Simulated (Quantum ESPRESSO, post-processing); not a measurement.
# Cl-SiSi-Cl chair, 1 layer: a series in biaxial strain, part 7 of 7

Aim: how the results for Cl-SiSi-Cl chair, 1 layer change with biaxial strain.

Quantum ESPRESSO 7.5; plane-wave DFT, PBE, GBRV ultrasoft pseudopotentials.

So far. Step 9 (Relaxation with pw.x, 3 %): The relaxation lowers the energy by 1 meV an atom.

**11. Relaxing the ions, 4 %**

Contents of m8.relax.in:

```
&control
  prefix = 'm8.relax'
  outdir = './out'
  pseudo_dir = './pseudo'
  nstep = 40
  forc_conv_thr = 0.0003
  calculation = 'relax'
  tstress = .true.
/
&system
  ibrav = 0
  nat = 4
  ntyp = 2
  ecutwfc = 50
  ecutrho = 250
  occupations = 'smearing'
  smearing = 'fd'
  degauss = 0.002
/
&electrons
  conv_thr = 1e-09
  mixing_beta = 0.4
  electron_maxstep = 120
  mixing_mode = 'plain'
/
&ions
/
ATOMIC_SPECIES
  Cl  35.4500  cl_pbe_v1.4.uspp.F.UPF
  Si  28.0850  si_pbe_v1.uspp.F.UPF
CELL_PARAMETERS angstrom
  4.10139264600000 0.00000000000000 0.00000000000000
  -2.05069632352000 3.55191022264000 0.00000000000000
  0.00000000000000 0.00000000000000 20.00000000000000
ATOMIC_POSITIONS crystal
  Cl  0.666666666700 0.333333333300 0.377944611900
  Si  0.666666666700 0.333333333300 0.481954153400
  Si  0.333333333300 0.666666666700 0.518045846600
  Cl  0.333333333300 0.666666666700 0.622055388100
K_POINTS automatic
  12 12 1 0 0 0
```

Started as:

```console
$ OMP_NUM_THREADS=1 mpirun -n 4 pw.x -nk 4 -in m8.relax.in > m8.relax.out
```

Log:

```text
[banner, memory and clock lines left out]
Program PWSCF v.7.5 starts
[...]
Message from routine setup:
[...]
number of electrons       =        22.00
     number of Kohn-Sham states=           15
     kinetic-energy cutoff     =      50.0000  Ry
     charge density cutoff     =     250.0000  Ry
[...]
number of k points=    19  Fermi-Dirac smearing, width (Ry)=  0.0020
[...]
Dense  grid:   131429 G-vectors     FFT dimensions: (  40,  40, 192)
[...]
negative rho (up, down):  3.066E-02 0.000E+00
     Starting wfcs are   16 randomized atomic wfcs
[...]
negative rho (up, down):  3.069E-02 0.000E+00
[...]
estimated scf accuracy    <       0.08708604 Ry
[...]
negative rho (up, down):  3.033E-02 0.000E+00
[...]
estimated scf accuracy    <       0.02169523 Ry
[...]
negative rho (up, down):  3.003E-02 0.000E+00
[...]
estimated scf accuracy    <       0.00379401 Ry
[...]
negative rho (up, down):  2.980E-02 0.000E+00
[...]
estimated scf accuracy    <       0.00039770 Ry
[...]
negative rho (up, down):  2.976E-02 0.000E+00
[...]
estimated scf accuracy    <       0.00002942 Ry
[...]
negative rho (up, down):  2.972E-02 0.000E+00
[...]
estimated scf accuracy    <       0.00000286 Ry
[...]
negative rho (up, down):  2.971E-02 0.000E+00
[...]
estimated scf accuracy    <       0.00000017 Ry
[...]
negative rho (up, down):  2.970E-02 0.000E+00
[...]
estimated scf accuracy    <       0.00000002 Ry
[...]
negative rho (up, down):  2.970E-02 0.000E+00
[...]
estimated scf accuracy    <          5.2E-09 Ry
[...]
negative rho (up, down):  2.970E-02 0.000E+00
[...]
estimated scf accuracy    <          1.6E-09 Ry
[...]
negative rho (up, down):  2.970E-02 0.000E+00
[...]
the Fermi energy is    -2.2184 ev
!    total energy              =     -85.96789211 Ry
     estimated scf accuracy    <          9.1E-10 Ry
     smearing contrib. (-TS)   =      -0.00000000 Ry
     internal energy E=F+TS    =     -85.96789211 Ry
[...]
one-electron contribution =    -325.57109288 Ry
     hartree contribution      =     166.76858331 Ry
     xc contribution           =     -27.34793179 Ry
     ewald contribution        =     100.18254925 Ry
     convergence has been achieved in  11 iterations
     negative rho (up, down):  2.970E-02 0.000E+00
[...]
Total force =     0.017838     Total SCF correction =     0.000104
[...]
negative rho (up, down):  2.970E-02 0.000E+00
[...]
negative rho (up, down):  2.972E-02 0.000E+00
[...]
negative rho (up, down):  2.972E-02 0.000E+00
[...]
estimated scf accuracy    <       0.00004732 Ry
[...]
negative rho (up, down):  2.972E-02 0.000E+00
[...]
estimated scf accuracy    <       0.00000735 Ry
[...]
negative rho (up, down):  2.971E-02 0.000E+00
[...]
estimated scf accuracy    <       0.00000143 Ry
[...]
negative rho (up, down):  2.971E-02 0.000E+00
[...]
estimated scf accuracy    <       0.00000015 Ry
[...]
negative rho (up, down):  2.972E-02 0.000E+00
[...]
estimated scf accuracy    <       0.00000005 Ry
[...]
negative rho (up, down):  2.972E-02 0.000E+00
[...]
estimated scf accuracy    <          2.0E-09 Ry
[...]
negative rho (up, down):  2.972E-02 0.000E+00
[...]
the Fermi energy is    -2.2557 ev
!    total energy              =     -85.96812448 Ry
     estimated scf accuracy    <          7.8E-11 Ry
     smearing contrib. (-TS)   =      -0.00000000 Ry
     internal energy E=F+TS    =     -85.96812448 Ry
[...]
one-electron contribution =    -325.53855702 Ry
     hartree contribution      =     166.74674240 Ry
     xc contribution           =     -27.34429608 Ry
     ewald contribution        =     100.16798623 Ry
     convergence has been achieved in   7 iterations
     negative rho (up, down):  2.972E-02 0.000E+00
[...]
Total force =     0.009577     Total SCF correction =     0.000017
[...]
negative rho (up, down):  2.972E-02 0.000E+00
[...]
negative rho (up, down):  2.973E-02 0.000E+00
[...]
negative rho (up, down):  2.974E-02 0.000E+00
[...]
estimated scf accuracy    <       0.00004149 Ry
[...]
negative rho (up, down):  2.974E-02 0.000E+00
[...]
estimated scf accuracy    <       0.00001756 Ry
[...]
negative rho (up, down):  2.975E-02 0.000E+00
[...]
estimated scf accuracy    <       0.00000279 Ry
[...]
negative rho (up, down):  2.975E-02 0.000E+00
[...]
estimated scf accuracy    <       0.00000083 Ry
[...]
negative rho (up, down):  2.976E-02 0.000E+00
[...]
estimated scf accuracy    <       0.00000023 Ry
[...]
negative rho (up, down):  2.976E-02 0.000E+00
[...]
estimated scf accuracy    <       0.00000006 Ry
[...]
negative rho (up, down):  2.976E-02 0.000E+00
[...]
estimated scf accuracy    <       0.00000001 Ry
[...]
negative rho (up, down):  2.976E-02 0.000E+00
[...]
estimated scf accuracy    <          2.8E-10 Ry
[...]
negative rho (up, down):  2.976E-02 0.000E+00
[...]
estimated scf accuracy    <          8.7E-11 Ry
[...]
negative rho (up, down):  2.976E-02 0.000E+00
[...]
estimated scf accuracy    <          3.3E-11 Ry
[...]
negative rho (up, down):  2.976E-02 0.000E+00
[...]
the Fermi energy is    -2.3314 ev
!    total energy              =     -85.96826259 Ry
     estimated scf accuracy    <          6.3E-14 Ry
     smearing contrib. (-TS)   =      -0.00000000 Ry
     internal energy E=F+TS    =     -85.96826259 Ry
[...]
one-electron contribution =    -325.93597758 Ry
     hartree contribution      =     166.94051755 Ry
     xc contribution           =     -27.34412159 Ry
     ewald contribution        =     100.37131902 Ry
     convergence has been achieved in  11 iterations
     negative rho (up, down):  2.976E-02 0.000E+00
[...]
Total force =     0.007153     Total SCF correction =     0.000001
[...]
negative rho (up, down):  2.976E-02 0.000E+00
[...]
negative rho (up, down):  2.981E-02 0.000E+00
[...]
negative rho (up, down):  2.983E-02 0.000E+00
[...]
estimated scf accuracy    <       0.00000832 Ry
[...]
negative rho (up, down):  2.985E-02 0.000E+00
[...]
estimated scf accuracy    <       0.00000212 Ry
[...]
negative rho (up, down):  2.986E-02 0.000E+00
[...]
estimated scf accuracy    <       0.00000016 Ry
[...]
negative rho (up, down):  2.986E-02 0.000E+00
[...]
estimated scf accuracy    <          9.5E-09 Ry
[...]
negative rho (up, down):  2.986E-02 0.000E+00
[...]
estimated scf accuracy    <          1.4E-09 Ry
[...]
negative rho (up, down):  2.986E-02 0.000E+00
[...]
estimated scf accuracy    <          2.7E-10 Ry
[...]
negative rho (up, down):  2.986E-02 0.000E+00
[...]
estimated scf accuracy    <          5.3E-11 Ry
[...]
negative rho (up, down):  2.986E-02 0.000E+00
[...]
the Fermi energy is    -2.3640 ev
!    total energy              =     -85.96833679 Ry
     estimated scf accuracy    <          1.1E-11 Ry
     smearing contrib. (-TS)   =      -0.00000000 Ry
     internal energy E=F+TS    =     -85.96833679 Ry
[...]
one-electron contribution =    -326.57051285 Ry
     hartree contribution      =     167.25591862 Ry
     xc contribution           =     -27.34744415 Ry
     ewald contribution        =     100.69370158 Ry
     convergence has been achieved in   8 iterations
     negative rho (up, down):  2.986E-02 0.000E+00
[...]
Total force =     0.006534     Total SCF correction =     0.000012
[...]
negative rho (up, down):  2.986E-02 0.000E+00
[...]
negative rho (up, down):  2.980E-02 0.000E+00
[...]
negative rho (up, down):  2.983E-02 0.000E+00
[...]
estimated scf accuracy    <       0.00002058 Ry
[...]
negative rho (up, down):  2.984E-02 0.000E+00
[...]
estimated scf accuracy    <       0.00000297 Ry
[...]
negative rho (up, down):  2.986E-02 0.000E+00
[...]
estimated scf accuracy    <       0.00000074 Ry
[...]
negative rho (up, down):  2.987E-02 0.000E+00
[...]
estimated scf accuracy    <       0.00000009 Ry
[...]
negative rho (up, down):  2.987E-02 0.000E+00
[...]
estimated scf accuracy    <          5.2E-09 Ry
[...]
negative rho (up, down):  2.987E-02 0.000E+00
[...]
estimated scf accuracy    <          3.3E-10 Ry
[...]
negative rho (up, down):  2.987E-02 0.000E+00
[...]
estimated scf accuracy    <          6.9E-11 Ry
[...]
negative rho (up, down):  2.987E-02 0.000E+00
[...]
the Fermi energy is    -2.3735 ev
!    total energy              =     -85.96839088 Ry
     estimated scf accuracy    <          4.5E-12 Ry
     smearing contrib. (-TS)   =      -0.00000000 Ry
     internal energy E=F+TS    =     -85.96839088 Ry
[...]
one-electron contribution =    -327.46793559 Ry
     hartree contribution      =     167.70457168 Ry
     xc contribution           =     -27.35368073 Ry
     ewald contribution        =     101.14865375 Ry
     convergence has been achieved in   8 iterations
     negative rho (up, down):  2.987E-02 0.000E+00
[...]
Total force =     0.003333     Total SCF correction =     0.000006
[...]
negative rho (up, down):  2.987E-02 0.000E+00
[...]
negative rho (up, down):  2.983E-02 0.000E+00
[...]
negative rho (up, down):  2.983E-02 0.000E+00
[...]
estimated scf accuracy    <       0.00000498 Ry
[...]
negative rho (up, down):  2.984E-02 0.000E+00
[...]
estimated scf accuracy    <       0.00000074 Ry
[...]
negative rho (up, down):  2.985E-02 0.000E+00
[...]
estimated scf accuracy    <       0.00000007 Ry
[...]
negative rho (up, down):  2.985E-02 0.000E+00
[...]
estimated scf accuracy    <       0.00000002 Ry
[...]
negative rho (up, down):  2.985E-02 0.000E+00
[...]
estimated scf accuracy    <          5.8E-10 Ry
[...]
negative rho (up, down):  2.985E-02 0.000E+00
[...]
estimated scf accuracy    <          4.1E-11 Ry
[...]
negative rho (up, down):  2.985E-02 0.000E+00
[...]
the Fermi energy is    -2.3714 ev
!    total energy              =     -85.96839870 Ry
     estimated scf accuracy    <          4.4E-12 Ry
     smearing contrib. (-TS)   =      -0.00000000 Ry
     internal energy E=F+TS    =     -85.96839870 Ry
[...]
one-electron contribution =    -327.71885964 Ry
     hartree contribution      =     167.83102902 Ry
     xc contribution           =     -27.35605317 Ry
     ewald contribution        =     101.27548508 Ry
     convergence has been achieved in   7 iterations
     negative rho (up, down):  2.985E-02 0.000E+00
[...]
Total force =     0.000818     Total SCF correction =     0.000004
[...]
negative rho (up, down):  2.985E-02 0.000E+00
[...]
negative rho (up, down):  2.985E-02 0.000E+00
[...]
negative rho (up, down):  2.985E-02 0.000E+00
[...]
estimated scf accuracy    <       0.00000027 Ry
[...]
negative rho (up, down):  2.985E-02 0.000E+00
[...]
estimated scf accuracy    <       0.00000004 Ry
[...]
negative rho (up, down):  2.985E-02 0.000E+00
[...]
estimated scf accuracy    <          8.3E-09 Ry
[...]
negative rho (up, down):  2.985E-02 0.000E+00
[...]
estimated scf accuracy    <          1.3E-09 Ry
[...]
negative rho (up, down):  2.985E-02 0.000E+00
[...]
estimated scf accuracy    <          7.8E-11 Ry
[...]
negative rho (up, down):  2.985E-02 0.000E+00
[...]
estimated scf accuracy    <          3.0E-11 Ry
[...]
negative rho (up, down):  2.985E-02 0.000E+00
[...]
the Fermi energy is    -2.3500 ev
!    total energy              =     -85.96839923 Ry
     estimated scf accuracy    <          2.6E-12 Ry
     smearing contrib. (-TS)   =      -0.00000000 Ry
     internal energy E=F+TS    =     -85.96839923 Ry
[...]
one-electron contribution =    -327.72296120 Ry
     hartree contribution      =     167.83348753 Ry
     xc contribution           =     -27.35633678 Ry
     ewald contribution        =     101.27741123 Ry
     convergence has been achieved in   7 iterations
     negative rho (up, down):  2.985E-02 0.000E+00
[...]
Total force =     0.000057     Total SCF correction =     0.000004
[...]
negative rho (up, down):  2.985E-02 0.000E+00
[...]
```

Elapsed: 2.9 min, on 4 MPI ranks of Intel Xeon Platinum 8488C (Sapphire Rapids), shared host; peak memory 0.95 GiB.

The steps of the relaxation:

| step | energy less that of the first step (eV) | largest force (eV/Å) |
| --- | --- | --- |
| 1 | 0.0000 | 0.3241 |
| 2 | -0.0032 | 0.1528 |
| 3 | -0.0050 | 0.1298 |
| 4 | -0.0060 | 0.1099 |
| 5 | -0.0068 | 0.0438 |
| 6 | -0.0069 | 0.0133 |
| 7 | -0.0069 | 0.0010 |

The atoms that moved most (Å):

```
atom     dx     dy      dz  length
 Si2  0.000  0.000   0.022   0.022
 Si3  0.000  0.000  -0.022   0.022
 Cl4  0.000  0.000  -0.017   0.017
 Cl1  0.000  0.000   0.017   0.017
```

Final coordinates:

```xyz
4
Lattice="4.1014 0.0000 0.0000 -2.0507 3.5519 0.0000 0.0000 0.0000 20.0000" Properties=species:S:1:pos:R:3
Cl    2.0507    1.1840    7.5757
Si    2.0507    1.1840    9.6610
Si    0.0000    2.3679   10.3390
Cl    0.0000    2.3679   12.4243
```

The relaxation lowers the energy by 2 meV an atom.

Read from the output:

* free energy: -1169.6597 eV
* Fermi energy: -2.35 eV

**12. SCF with pw.x, 4 %**

Contents of m8.scf.in:

```
&control
  prefix = 'm8.scf'
  outdir = './out'
  pseudo_dir = './pseudo'
  calculation = 'scf'
  tprnfor = .true.
/
&system
  ibrav = 0
  nat = 4
  ntyp = 2
  ecutwfc = 40
  ecutrho = 200
  occupations = 'smearing'
  smearing = 'fd'
  degauss = 0.002
  nbnd = 15
/
&electrons
  conv_thr = 1e-09
  mixing_beta = 0.4
  electron_maxstep = 120
  mixing_mode = 'plain'
/
ATOMIC_SPECIES
  Cl  35.4500  cl_pbe_v1.4.uspp.F.UPF
  Si  28.0850  si_pbe_v1.uspp.F.UPF
CELL_PARAMETERS angstrom
  4.10139264600000 0.00000000000000 0.00000000000000
  -2.05069632352000 3.55191022264000 0.00000000000000
  0.00000000000000 0.00000000000000 20.00000000000000
ATOMIC_POSITIONS crystal
  Cl  0.666666666700 0.333333333300 0.378787430700
  Si  0.666666666700 0.333333333300 0.483052046100
  Si  0.333333333300 0.666666666700 0.516947953900
  Cl  0.333333333300 0.666666666700 0.621212569300
K_POINTS automatic
  12 12 1 0 0 0
```

Started as:

```console
$ OMP_NUM_THREADS=1 mpirun -n 4 pw.x -nk 4 -in m8.scf.in > m8.scf.out
```

Log:

```text
[banner, memory and clock lines left out]
Program PWSCF v.7.5 starts
[...]
Message from routine setup:
[...]
number of electrons       =        22.00
     number of Kohn-Sham states=           15
     kinetic-energy cutoff     =      40.0000  Ry
     charge density cutoff     =     200.0000  Ry
[...]
number of k points=    19  Fermi-Dirac smearing, width (Ry)=  0.0020
[...]
Dense  grid:    93873 G-vectors     FFT dimensions: (  36,  36, 180)
[...]
negative rho (up, down):  3.041E-02 0.000E+00
     Starting wfcs are   16 randomized atomic wfcs
[...]
negative rho (up, down):  3.084E-02 0.000E+00
[...]
estimated scf accuracy    <       0.08919020 Ry
[...]
negative rho (up, down):  3.073E-02 0.000E+00
[...]
estimated scf accuracy    <       0.02206762 Ry
[...]
negative rho (up, down):  3.056E-02 0.000E+00
[...]
estimated scf accuracy    <       0.00412852 Ry
[...]
negative rho (up, down):  3.038E-02 0.000E+00
[...]
estimated scf accuracy    <       0.00041245 Ry
[...]
negative rho (up, down):  3.035E-02 0.000E+00
[...]
estimated scf accuracy    <       0.00003050 Ry
[...]
negative rho (up, down):  3.030E-02 0.000E+00
[...]
estimated scf accuracy    <       0.00000262 Ry
[...]
negative rho (up, down):  3.030E-02 0.000E+00
[...]
estimated scf accuracy    <       0.00000020 Ry
[...]
negative rho (up, down):  3.029E-02 0.000E+00
[...]
estimated scf accuracy    <       0.00000002 Ry
[...]
negative rho (up, down):  3.029E-02 0.000E+00
[...]
estimated scf accuracy    <          5.8E-09 Ry
[...]
negative rho (up, down):  3.029E-02 0.000E+00
[...]
estimated scf accuracy    <          2.0E-09 Ry
[...]
negative rho (up, down):  3.029E-02 0.000E+00
[...]
estimated scf accuracy    <          1.7E-09 Ry
[...]
negative rho (up, down):  3.029E-02 0.000E+00
[...]
the Fermi energy is    -2.3499 ev
!    total energy              =     -85.96828046 Ry
     estimated scf accuracy    <          3.3E-10 Ry
     smearing contrib. (-TS)   =      -0.00000000 Ry
     internal energy E=F+TS    =     -85.96828046 Ry
[...]
one-electron contribution =    -327.72242549 Ry
     hartree contribution      =     167.83312970 Ry
     xc contribution           =     -27.35639583 Ry
     ewald contribution        =     101.27741116 Ry
     convergence has been achieved in  12 iterations
     negative rho (up, down):  3.029E-02 0.000E+00
[...]
Total force =     0.000017     Total SCF correction =     0.000064
[...]
```

Wall time 27 s (4 MPI ranks); peak memory 0.69 GiB; 1.8 min of CPU time.

Read from the output:

| Property | Result |
| --- | --- |
| free energy | -1169.6580 eV |
| Fermi energy | -2.350 eV |
| valence top, on the run's zero | -2.895 eV |
| conduction bottom, on the run's zero | -1.850 eV |
| gap by band count | 1.046 eV |

**13. The series side by side**

The series in one table, energies over the lowest:

```
biaxial strain  energy (eV)  gap along the path (eV)  upper vacuum level over the valence top of the mesh (eV)  lower vacuum level over that top (eV)
          -4 %       0.1044                    1.153                                                      5.55                                   5.55
          -3 %       0.0575                    1.222                                                     5.648                                  5.648
          -2 %       0.0251                    1.266                                                     5.731                                  5.731
          -1 %       0.0062                    1.286                                                     5.806                                  5.806
           0 %       0.0000                     1.28                                                     5.872                                  5.872
           1 %       0.0056                     1.25                                                     5.926                                  5.926
           2 %       0.0221                    1.199                                                     5.972                                  5.972
           3 %       0.0486                     1.13                                                     6.007                                  6.007
           4 %       0.0843                    1.046                                                     6.036                                  6.036
```

**14. The arithmetic**

A parabola through the energies within ±2 % has E = 58.98 eV × ε² -0.067 eV × ε; for the curvature, over A = 13.469 Å² this is 58.98 × 1/13.469 × 16.02 = 70 N/m.

**15. What came out**

```yaml
c11_c12: 70 N/m
gap_along_the_path_at_minus_4_and_at_4: 1.15, 1.05 eV
upper_vacuum_level_over_the_valence_top_of_the_mesh_at_minus_4_and_at_4: 5.55, 6.04 eV
lower_vacuum_level_over_that_top_at_minus_4_and_at_4: 5.55, 6.04 eV
```

The series holds 9 members; C11 + C12: 70 N/m (PBE, GBRV ultrasoft). The energy is lowest near zero strain. From -4 % to 4 % the gap along the path goes from 1.15 to 1.05 eV by way of 1.29 at -1 %. From -4 % to 4 % the upper vacuum level over the valence top of the mesh rises from 5.55 to 6.04 eV. From -4 % to 4 % the lower vacuum level over that top rises from 5.55 to 6.04 eV. Semilocal gaps are too small; the 1×1 cell can't ripple over many cells under compression as a free sheet would. No spin-orbit coupling.

[Logs are printed without paths, hosts, clocks, repeated set-up lines and the standing remarks that a program may print on its own settings, such as how far it seeks lower states.]

[Hosts, paths, dates, database ids (printed as entryN), source tags and the programs' standing remarks are cut or masked in the printed files.]

[Maps of the electrostatic potential energy from the unnamed code leave out the sawtooth potential of an applied field or a dipole correction, so their vacuum need not be flat; planar profiles and work functions include it.]
